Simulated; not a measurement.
**Gap series from V(110) / 4.75 Å vacuum / V(110)**

Aim: how fast does the conductance fall with the vacuum gap, starting from V(110) / 4.75 Å vacuum / V(110)?

Method: plane-wave DFT, PBE, PAW files; density and current solved under bias between two reservoirs (Landauer), atoms on ideal sites; PAW set soft_1.

### Step 1. Set-up

The cell holds 24 atoms: 24 V. Cell: a = 2.621 Å, b = 2.621 Å, c = 65.824 Å, α = 90.0°, β = 90.0°, γ = 109.5°. It derives from V. Regions: left lead, 12 atoms (12 V); right lead, 12 atoms (12 V). Vacuum lies along c.

### Step 2. Gap of 4.75 Å

The density is solved on a 8×8 mesh with one point along the slab's normal, since vacuum closes the cell; the transmission takes a finer 18×18 mesh, because tunnelling weighs small parts of the zone. The current is taken at 300 K, and the energy step of 0.036 eV resolves that Fermi function; the density is filled with the wider smearing of 0.1 eV, which the coarser mesh needs. The outer part of each lead acts as a reservoir.

The input, input.yaml:

```yaml
crystal:
  lattice:
    - [1.513, -2.1397051199, 0.0]
    - [1.513, 2.1397051199, 0.0]
    - [0.0, 0.0, 65.8235126372]
  atoms:
    - { symbol: V, position: [0.0, 0.0, 0.106344978] }
    - { symbol: V, position: [0.5, 0.5, 0.1388516771] }
    - { symbol: V, position: [0.0, 0.0, 0.1713583762] }
    - { symbol: V, position: [0.5, 0.5, 0.2038650753] }
    - { symbol: V, position: [0.0, 0.0, 0.2363717744] }
    - { symbol: V, position: [0.5, 0.5, 0.2688784735] }
    - { symbol: V, position: [0.0, 0.0, 0.3013851726] }
    - { symbol: V, position: [0.5, 0.5, 0.3338918717] }
    - { symbol: V, position: [0.0, 0.0, 0.3663985709] }
    - { symbol: V, position: [0.5, 0.5, 0.39890527] }
    - { symbol: V, position: [0.0, 0.0, 0.4314119691] }
    - { symbol: V, position: [0.5, 0.5, 0.4639186682] }
    - { symbol: V, position: [0.5, 0.5, 0.5360813318] }
    - { symbol: V, position: [0.0, 0.0, 0.5685880309] }
    - { symbol: V, position: [0.5, 0.5, 0.60109473] }
    - { symbol: V, position: [0.0, 0.0, 0.6336014291] }
    - { symbol: V, position: [0.5, 0.5, 0.6661081283] }
    - { symbol: V, position: [0.0, 0.0, 0.6986148274] }
    - { symbol: V, position: [0.5, 0.5, 0.7311215265] }
    - { symbol: V, position: [0.0, 0.0, 0.7636282256] }
    - { symbol: V, position: [0.5, 0.5, 0.7961349247] }
    - { symbol: V, position: [0.0, 0.0, 0.8286416238] }
    - { symbol: V, position: [0.5, 0.5, 0.8611483229] }
    - { symbol: V, position: [0.0, 0.0, 0.893655022] }
kpoints:
  mp_grid: { grid: [8, 8, 1] }
hamiltonian:
  xc: pbe
  pseudopotentials: { kind: paw, paw: { folder: soft_1 } }
scf:
  occupations: { method: fermi_dirac, width: 0.1 }
  max_iter: 80
output:
  current_voltage:
    leads: [[5, 7], [17, 19]]
    bias: [0.6]
    kmesh: [18, 18]
    de: 0.036
    electrode_ends: [11, 12]
  write_potential: true
  write_density: true
  volumetric_format: npy
  elf: true
```

On the command line:

```sh
$ dft run input.yaml --threads 8 --pin off --max-ram 15360MiB --backend cpu --events-out ev --progress --plain --runs-dir out
```

Numbers of over 12 decimals in the logs are rounded to 6 here.

Log:

```text
Engine: dft, aarch64-unknown-linux-gnu
Pseudopotentials: kind: paw
Pseudopotential: V, paw, valence charge 13, recommended cutoff 420 eV (normal), soft_1/V.paw
Functional definition: PBE
  parameter kappa = 0.804
  parameter beta = 0.066725
  exchange = pbe_x(kappa = kappa, mu = beta*pi^2/3)
  correlation = pbe_c(beta = beta)
Crystal: 24 atoms, lattice volume = 426.191 Å³
Basis set: ecut = 420 eV, 8341 PW (Γ)
Bands: 188, of which v1, the nominal top of the filled ones, is band 156 counted from 1 (155 counted from 0)
Symmetry: 8 space group operations
Space group: Cmmm (ITA 65), of the structure as read, at distance tolerance 7.5e-5 Å
k-points: 21 of 64
Non-local potential: V, projectors of the file, l = 0: 3, l = 1: 2, l = 2: 3, l = 3: 1
PAW form: soft (Blöchl's): semilocal exchange-correlation on the pseudo side does not see the compensation charge
PAW one-centre angular grid: V, 590 points (default); XC on 64 Gauss nodes
Initial density: superposition of atomic densities (neutral atoms: chi_scale 0, normalization atom)
Initial wavefunctions: pseudopotential atomic-orbital guess
Functional: x = pbe(κ = 0.804, μ = 0.219515), c = pbe(β = 0.066725)
SCF iter   1: F=—  HF=-69910.815229 eV  |F-HF|=—  |Δ(HF+E_count)|=         —  Δρ=1.05e-1  dr2=1.16e3  ethr=3.10e-3  ⟨swp⟩=8.8  Hψ=16740  notcnv=0
preconditioner: auto → LDOS  [metal: Δε(μ)=0.030 eV  Ē_g=3.409 eV  σ=0.100 eV  W_gap=0.07  n_scr=98 (ndim 8)  ℏωp=19.7 eV  f_vac=0.178  D(μ)=26.30/eV (n_scr^D=316)  β→1.0]
SCF iter   2: F=—  HF=-69937.832292 eV  |F-HF|=—  |Δ(HF+E_count)|=    2.70e1  Δρ=1.43e-1  dr2=4.84e3  ethr=3.10e-3  ⟨swp⟩=15.9  Hψ=42947  notcnv=0  defer=16  recentre
SCF iter   3: F=—  HF=-69896.607888 eV  |F-HF|=—  |Δ(HF+E_count)|=    4.12e1  Δρ=4.88e-2  dr2=2.77e2  ethr=3.10e-3  ⟨swp⟩=16.3  Hψ=25951  notcnv=1  defer=15
SCF iter   4: F=—  HF=-69895.761096 eV  |F-HF|=—  |Δ(HF+E_count)|=   8.47e-1  Δρ=1.28e-2  dr2=8.83e0  ethr=3.10e-3  ⟨swp⟩=10.6  Hψ=12130  notcnv=0  defer=34
SCF iter   5: F=—  HF=-69895.043822 eV  |F-HF|=—  |Δ(HF+E_count)|=   7.17e-1  Δρ=5.50e-3  dr2=2.71e0  ethr=2.83e-3  ⟨swp⟩=3.1  Hψ=6100  notcnv=0  defer=10
SCF iter   6: F=—  HF=-69894.648009 eV  |F-HF|=—  |Δ(HF+E_count)|=   3.96e-1  Δρ=6.01e-3  dr2=3.26e0  ethr=8.68e-4  ⟨swp⟩=5.2  Hψ=7116  notcnv=2  defer=21
SCF iter   7: F=—  HF=-69894.856875 eV  |F-HF|=—  |Δ(HF+E_count)|=   2.09e-1  Δρ=8.13e-3  dr2=6.36e0  ethr=8.68e-4  ⟨swp⟩=5.1  Hψ=6930  notcnv=0  defer=6
SCF iter   8: F=—  HF=-69894.796082 eV  |F-HF|=—  |Δ(HF+E_count)|=   6.08e-2  Δρ=6.46e-3  dr2=7.51e0  ethr=8.68e-4  ⟨swp⟩=2.7  Hψ=4761  notcnv=0  defer=11
SCF iter   9: F=—  HF=-69894.748757 eV  |F-HF|=—  |Δ(HF+E_count)|=   4.73e-2  Δρ=1.89e-3  dr2=1.71e0  ethr=8.68e-4  ⟨swp⟩=1.7  Hψ=4284  notcnv=0
SCF iter  10: F=—  HF=-69894.652063 eV  |F-HF|=—  |Δ(HF+E_count)|=   9.67e-2  Δρ=1.80e-3  dr2=1.01e-1  ethr=5.48e-4  ⟨swp⟩=2.1  Hψ=4803  notcnv=0
SCF iter  11: F=—  HF=-69894.602611 eV  |F-HF|=—  |Δ(HF+E_count)|=   4.95e-2  Δρ=8.60e-4  dr2=2.76e-1  ethr=3.25e-5  ⟨swp⟩=2.4  Hψ=5369  notcnv=0
SCF iter  12: F=—  HF=-69894.602391 eV  |F-HF|=—  |Δ(HF+E_count)|=   2.21e-4  Δρ=3.48e-4  dr2=1.96e-2  ethr=3.25e-5  ⟨swp⟩=1.7  Hψ=4289  notcnv=0
SCF iter  13: F=—  HF=-69894.602166 eV  |F-HF|=—  |Δ(HF+E_count)|=   2.24e-4  Δρ=9.46e-5  dr2=8.98e-4  ethr=6.29e-6  ⟨swp⟩=2.0  Hψ=5245  notcnv=0
SCF iter  14: F=—  HF=-69894.602167 eV  |F-HF|=—  |Δ(HF+E_count)|=   7.44e-7  Δρ=3.38e-5  dr2=5.03e-5  ethr=2.88e-7  ⟨swp⟩=2.2  Hψ=5238  notcnv=0
SCF iter  15: F=—  HF=-69894.602385 eV  |F-HF|=—  |Δ(HF+E_count)|=   2.18e-4  Δρ=1.43e-5  dr2=2.33e-6  ethr=1.61e-8  ⟨swp⟩=2.7  Hψ=5894  notcnv=0
SCF iter  16: F=—  HF=-69894.602387 eV  |F-HF|=—  |Δ(HF+E_count)|=   1.98e-6  Δρ=7.47e-6  dr2=5.75e-7  ethr=7.45e-10  ⟨swp⟩=3.0  Hψ=6621  notcnv=0
SCF iter  17: F=-69894.602387 eV  HF=-69894.602387 eV  |F-HF|=2.28e-8  |Δ(HF+E_count)|=   1.06e-7  Δρ=2.16e-6  dr2=5.13e-8  ethr=3.21e-11  ⟨swp⟩=21.1  Hψ=21523  notcnv=0
SCF 1 converged in 17 iterations: F = -69894.602387 eV  dr2 = 5.13e-8
  greatest PAW one-centre occupation: 1.000 electrons in one spin orbital (limit 2), on the V atom at site 22 (counted from 0), in its partial waves of l = 0
bias +0 V, iteration  1: dr2 1.63e-1 eV, mean Fermi level 11.6137 eV
bias +0 V, iteration  2: dr2 7.62e-4 eV, mean Fermi level 11.6149 eV
bias +0 V, iteration  3: dr2 5.54e-4 eV, mean Fermi level 11.6134 eV
bias +0 V, iteration  4: dr2 2.99e-5 eV, mean Fermi level 11.6143 eV
bias +0 V, iteration  5: dr2 1.17e-5 eV, mean Fermi level 11.6144 eV
bias +0 V, iteration  6: dr2 2.95e-6 eV, mean Fermi level 11.6145 eV
bias +0 V, iteration  7: dr2 6.58e-8 eV, mean Fermi level 11.6146 eV
bias +0.6 V, iteration  1: dr2 2.93e3 eV, mean Fermi level 11.6613 eV
bias +0.6 V, iteration  2: dr2 6.63e2 eV, mean Fermi level 11.6244 eV
bias +0.6 V, iteration  3: dr2 6.65e1 eV, mean Fermi level 11.6152 eV
bias +0.6 V, iteration  4: dr2 3.30e-1 eV, mean Fermi level 11.6122 eV
bias +0.6 V, iteration  5: dr2 2.78e-2 eV, mean Fermi level 11.6131 eV
bias +0.6 V, iteration  6: dr2 1.30e-2 eV, mean Fermi level 11.6131 eV
bias +0.6 V, iteration  7: dr2 5.12e-3 eV, mean Fermi level 11.6131 eV
bias +0.6 V, iteration  8: dr2 3.58e-4 eV, mean Fermi level 11.6130 eV
bias +0.6 V, iteration  9: dr2 1.10e-6 eV, mean Fermi level 11.6130 eV
bias +0.6 V, iteration 10: dr2 6.32e-8 eV, mean Fermi level 11.6130 eV
transmission: 309 of 3003 steps passed
transmission: 606 of 3003 steps passed
[...]
transmission: 3003 of 3003 steps passed
WARN: The output density's exchange-correlation potential varies sharply where the density is thin. Do not read a vacuum level from v_tot or v_xc, or from such a field of the output density. On a cell that repeats whose density bears no net charge and no dipole along the vacuum's axis use v_es (v_loc + v_h of the components); under efield.dipole_correction with no amplitude use v_es + v_field, which holds any externa [...]
SCF converged after 17 iterations
Free energy (F): -69894.602387 eV
Harris-Foulkes:  -69894.602387 eV  (|F-HF|=2.28e-8)
Internal energy: -69893.218368 eV  (E = F + TS)
E sigma→0 (E₀):  -69893.910377 eV
Entropy (-TS):   -1.384019 eV (-57.667 meV/atom)
Fermi energy:    11.610719 eV
--- Per-component energies (eV) ---
  E_band       = -5016.022126
  E_kinetic    = 7072.125341
  E_local      = -428422.146889  (includes V_loc(G=0)·N_el)
  E_nonlocal   = 1955.370240
  E_hartree    = 211470.206230
  E_xc         = -2751.505732
  E_vxc        = -3479.963789  (∫ρ·V_xc dr)
  E_paw        = -27004.337803  (= ΣΔE_a)
  E_vpaw       = -5081.711832  (= ΣTr[D̂ρ^β])
  E_aug_tail   = 0.024583  (compensation charges beyond the density's cutoff)
  E_ewald      = 167787.045662
  E_smearing   = -1.384019  (= −TS)
  E_closure    = 0.000000  (closes the sum)
  Σ components = -69894.602387   (vs F -69894.602387, Δ=0.00e0)
--- Band table (eV; the first three rows and the last of 21) ---
  k-point 0: bands = [... 152 lower, 11.8920, 11.8920, 11.8929, 11.9027, 11.9027, 11.9656, 11.9660, 11.9734, ... 28 higher]
  k-point 1: bands = [... 152 lower, 11.6496, 11.6559, 11.6840, 11.7426, 11.7427, 11.7909, 11.7915, 11.8244, ... 28 higher]
  k-point 2: bands = [... 152 lower, 11.2451, 11.2883, 11.2885, 11.3319, 11.3491, 11.3910, 11.4029, 11.4141, ... 28 higher]
  k-point 20: bands = [... 152 lower, 12.5484, 12.5642, 12.6093, 12.6116, 13.0171, 13.0505, 13.0605, 13.0696, ... 28 higher]
--- Current–voltage curve ---
  leads      : [5, 7] from 7.00 to 30.54 and [17, 19] from 35.29 to 58.82 Å, reservoirs outside 21.98 and 43.85
  electrodes : end at 30.54 and 35.29 Å
  density    : 394 bands, filled at a thermal energy of 1.000e-1 eV; current at 300 K
  bias (V)   current (A)   every other point   every other energy   edges, levels   drop (V)   electrons moved   misfit (meV)   iterations
        +0      0.0000e0            0.0000e0             0.0000e0        0.0000e0     +0.000            0.00e0           31.7   7
      +0.6     4.4815e-6           4.0774e-6            4.4795e-6       1.2239e-7     +0.552           3.90e-3           40.0   10
  At 0 V the conductance is 2.0653e-5 S, 3.1897e14 S/m².
```

Wall time 8.8 min (8 threads of Arm Neoverse V1, shared host); peak memory 10 GiB; 61 min of CPU time.

The column dr2 measures how far the density is from self-consistency, as an energy; F and HF (Harris–Foulkes) agree once it is small.

This run has no spin polarisation, although V can carry a moment.

Numbers from this step:

```yaml
free_energy: -69894.6024 eV
energy_at_zero_smearing: -69893.9104 eV
fermi_energy: 11.61 eV
conductance_at_0_v: 3.19e14 S/m²
conductance_at_0_v_per_cell: 0.2666 G₀
current_at_0p6_v: 4.48e-6 A
voltage_drop_at_0p6_v: 0.5522 V
cell_area: 6.475 Å²
i_v_at_the_lowest_positive_bias_per_cell: 0.09640 G₀
```

Cell area 6.475 Å². Current through one cell, I against bias:

| bias (V) | current through one cell, I (μA) |
| --- | --- |
| 0.000 | 0 |
| 0.600 | 4.48 |

Curves for up to five of the biases; the window between the two Fermi levels is ±V/2. The transmission per spin, zone mean by energy, zero at the mean Fermi level; read off at these points:

```
energy (eV)    0 V   0.6 V
     -0.576      -   0.126
     -0.540      -   0.135
     -0.504      -   0.149
     -0.468      -   0.150
     -0.432      -   0.157
     -0.360      -   0.149
     -0.324      -   0.146
     -0.288  0.261   0.142
     -0.252  0.309   0.143
     -0.216  0.316   0.142
     -0.180  0.305   0.153
     -0.144  0.303   0.126
     -0.108  0.294   0.102
     -0.072  0.296  0.0919
     -0.036  0.279  0.0810
      0.000  0.263  0.0862
      0.036  0.253  0.0805
      0.072  0.258  0.0785
      0.108  0.268  0.0799
      0.144  0.237  0.0686
      0.180  0.211  0.0727
      0.216  0.189  0.0762
      0.252  0.187  0.0503
      0.288  0.193  0.0576
      0.324      -  0.0581
      0.360      -  0.0578
      0.432      -  0.0551
      0.468      -  0.0598
      0.504      -  0.0730
      0.540      -  0.0713
      0.576      -  0.0751
```

The open channels of the leads at 0 V, zone mean by energy, zero at the Fermi level:

| energy (eV) | channels left | channels right |
| --- | --- | --- |
| -0.288 | 1.84 | 1.84 |
| -0.252 | 1.98 | 1.98 |
| -0.216 | 2.00 | 2.00 |
| -0.180 | 1.95 | 1.95 |
| -0.144 | 1.91 | 1.91 |
| -0.108 | 1.92 | 1.92 |
| -0.072 | 1.78 | 1.78 |
| -0.036 | 1.73 | 1.73 |
| 0.000 | 1.70 | 1.70 |
| 0.036 | 1.65 | 1.65 |
| 0.072 | 1.60 | 1.60 |
| 0.108 | 1.55 | 1.55 |
| 0.144 | 1.43 | 1.43 |
| 0.180 | 1.34 | 1.34 |
| 0.216 | 1.29 | 1.29 |
| 0.252 | 1.14 | 1.14 |
| 0.288 | 1.09 | 1.09 |

Hartree potential energy less that at 0 V, planar mean, 0.6 V against z:

z (Å), Hartree potential energy less that at 0 V, planar mean, 0.6 V (eV) and a bar from the least value:
```
      0.0     -0.004 ###############
      2.5      0.150 #######################
      5.0      0.288 #############################
      7.5      0.299 ##############################
     10.0      0.298 ##############################
     12.5      0.297 ##############################
     15.0      0.293 ##############################
     17.5      0.286 #############################
     20.0      0.284 #############################
     22.5      0.272 #############################
     25.0      0.273 #############################
     27.5      0.260 ############################
     30.0      0.242 ###########################
     32.5      0.053 ##################
     35.0     -0.208 #####
     37.5     -0.271 ##
     40.0     -0.270 ##
     42.5     -0.276 ##
     45.0     -0.277 ##
     47.5     -0.286 #
     50.0     -0.298 
     52.5     -0.301 
     55.0     -0.301 
     57.5     -0.301 
     60.0     -0.307 
     62.5     -0.206 #####
     65.0     -0.054 #############
```

Electrostatic potential energy in the ca plane at fractional y = 0.000, with atoms of V within 0.2 Å of it. With pseudopotentials it is smooth inside the atoms' cores, unlike the true potential.

Ten even steps from '0' (-28 eV) to '9' (16 eV), each cell a mean:
```
99997200038999987100048999985000058999999999
88898510168988898410268988997300378999999999
88899865689988898755689888898755789999999999
88899988899988899888899888899888899999999999
88899877789988899877889888899877889999999999
88898632378988898622479988898522489999999999
98998300048999987200058999986100168999999999
99997100027999986000038999985000048999999999
```
Columns run along c (16.0 Å, from fractional 0.73 to 0.97 of the cell; values clipped at the 3rd and 97th percentile), rows up along a (2.6 Å). Atoms in or near the plane, at fractional coordinates: V at (0.76, 0.00), V at (0.83, 0.00), V at (0.89, 0.00).

Valence density in the ca plane at fractional y = 0.000, with atoms of V within 0.2 Å of it. It is the smooth field of the valence electrons, not physical close to the nuclei.

Values in units of 1e0 e/Å³, 5 rows by 16 columns, each cell a mean:
```
0.2 0.4 6.7 1.7 0.2 0.3 4.3 4.1 0.2 0.2 1.8 6.6 0.2 0.0 0.0 0.0
0.3 0.3 0.8 0.4 0.3 0.2 0.6 0.6 0.3 0.3 0.4 0.8 0.1 0.0 0.0 0.0
0.3 0.2 0.3 0.3 0.3 0.2 0.3 0.3 0.3 0.3 0.3 0.3 0.1 0.0 0.0 0.0
0.3 0.3 2.0 0.6 0.3 0.2 1.3 1.3 0.2 0.3 0.7 2.0 0.1 0.0 0.0 0.0
0.2 0.4 9.5 2.3 0.2 0.3 6.1 5.9 0.3 0.2 2.5 9.4 0.2 0.0 0.0 0.0
```
Columns run along c (16.0 Å, from fractional 0.73 to 0.97 of the cell), rows up along a (2.6 Å). Atoms in or near the plane, at fractional coordinates: V at (0.76, 0.00), V at (0.83, 0.00), V at (0.89, 0.00).

ELF in the ca plane at fractional y = 0.000, with atoms of V within 0.2 Å of it. It is the smooth field of the valence electrons, not physical close to the nuclei.

Ten even steps from '0' (0.00) to '9' (0.71), each cell a mean:
```
65652599943655652699833655653799820010000000
54453368623644552378524544552478511111000000
43455333235543465233236533464333223321000000
43467533357533467533467533466433345431100000
43466422246533466322256533465332234431000000
43454246424543453256325543563356311221000000
54553489833654552599734654652699720110000000
65652699952665652799943666753899930000000000
```
Columns run along c (16.0 Å, from fractional 0.73 to 0.97 of the cell), rows up along a (2.6 Å). Atoms in or near the plane, at fractional coordinates: V at (0.76, 0.00), V at (0.83, 0.00), V at (0.89, 0.00).

I/V at 0.6 V is 0.09640 G0 per cell. The conductance at 0 V is 2.8 times that: the 0 V transmission averaged over ±0.3 eV is 0.26; the step from there to 0.096 is the change of the transmission under bias.

By hand: at 0.6 V the transmission averages 0.0959 per spin between −V/2 and V/2, so I ≈ G0 T V = 7.748×10⁻⁵ S × 0.0959 × 0.6 V = 4.5e-6 A, against 4.5e-6 A from the program's sum.

### Step 3. Gap of 6.5 Å, plane to plane

The electrodes are moved to 6.5 Å; the physical settings stay.

The cell differs from the one that the last finished run ended in (c 65.824 → 67.574 Å).

The input, input.yaml:

```yaml
crystal:
  lattice:
    - [1.513, -2.1397051199, 0.0]
    - [1.513, 2.1397051199, 0.0]
    - [0.0, 0.0, 67.5735126372]
  atoms:
    - { symbol: V, position: [0.0, 0.0, 0.1035908853] }
    - { symbol: V, position: [0.5, 0.5, 0.135255735] }
    - { symbol: V, position: [0.0, 0.0, 0.1669205847] }
    - { symbol: V, position: [0.5, 0.5, 0.1985854344] }
    - { symbol: V, position: [0.0, 0.0, 0.2302502841] }
    - { symbol: V, position: [0.5, 0.5, 0.2619151337] }
    - { symbol: V, position: [0.0, 0.0, 0.2935799834] }
    - { symbol: V, position: [0.5, 0.5, 0.3252448331] }
    - { symbol: V, position: [0.0, 0.0, 0.3569096828] }
    - { symbol: V, position: [0.5, 0.5, 0.3885745324] }
    - { symbol: V, position: [0.0, 0.0, 0.4202393821] }
    - { symbol: V, position: [0.5, 0.5, 0.4519042318] }
    - { symbol: V, position: [0.5, 0.5, 0.5480957682] }
    - { symbol: V, position: [0.0, 0.0, 0.5797606179] }
    - { symbol: V, position: [0.5, 0.5, 0.6114254676] }
    - { symbol: V, position: [0.0, 0.0, 0.6430903172] }
    - { symbol: V, position: [0.5, 0.5, 0.6747551669] }
    - { symbol: V, position: [0.0, 0.0, 0.7064200166] }
    - { symbol: V, position: [0.5, 0.5, 0.7380848663] }
    - { symbol: V, position: [0.0, 0.0, 0.7697497159] }
    - { symbol: V, position: [0.5, 0.5, 0.8014145656] }
    - { symbol: V, position: [0.0, 0.0, 0.8330794153] }
    - { symbol: V, position: [0.5, 0.5, 0.864744265] }
    - { symbol: V, position: [0.0, 0.0, 0.8964091147] }
kpoints:
  mp_grid: { grid: [8, 8, 1] }
hamiltonian:
  xc: pbe
  pseudopotentials: { kind: paw, paw: { folder: soft_1 } }
scf:
  occupations: { method: fermi_dirac, width: 0.1 }
  max_iter: 80
output:
  current_voltage:
    leads: [[5, 7], [17, 19]]
    bias: [0.6]
    kmesh: [18, 18]
    de: 0.036
    electrode_ends: [11, 12]
  write_potential: true
  write_density: true
  volumetric_format: npy
```

Log:

```text
[...]
Crystal: 24 atoms, lattice volume = 437.521 Å³
Basis set: ecut = 420 eV, 8559 PW (Γ)
Bands: 188, of which v1, the nominal top of the filled ones, is band 156 counted from 1 (155 counted from 0)
Symmetry: 8 space group operations
[...]
k-points: 21 of 64
[...]
k-point 2: bands = [... 152 lower, 10.8296, 10.8354, 10.8710, 10.8710, 10.9325, 10.9347, 10.9848, 10.9852, ... 28 higher]
  k-point 20: bands = [... 152 lower, 12.1382, 12.1392, 12.1950, 12.1951, 12.6269, 12.6282, 12.6474, 12.6483, ... 28 higher]
--- Current–voltage curve ---
[...]
electrodes : end at 30.54 and 37.04 Å
  density    : 389 bands, filled at a thermal energy of 1.000e-1 eV; current at 300 K
[...]
At 0 V the conductance is 3.7262e-6 S, 5.7550e13 S/m².
[key lines of the parts left out:]
SCF converged after 19 iterations
Free energy (F): -69894.461459 eV
Fermi energy:    11.191387 eV
```

Run time: 10 min. Hardware: 8 threads; peak memory 10 GiB.

This step gave:

* free energy: -69894.4615 eV
* energy at zero smearing: -69893.7683 eV
* Fermi energy: 11.19 eV
* conductance at 0 V: 5.75e13 S/m²
* conductance at 0 V per cell: 0.04809 G₀
* current at 0.6 V: 6.11e-7 A
* voltage drop at 0.6 V: 0.5915 V
* I/V at the lowest positive bias, per cell: 0.01314 G₀

[end of part 1 of 2]

[Logs are printed without paths, hosts, clocks, repeated set-up lines and the standing remarks that a program may print on its own settings, such as how far it seeks lower states.]

[Hosts, paths, dates, database ids (printed as entryN), source tags and the programs' standing remarks are cut or masked in the printed files.]
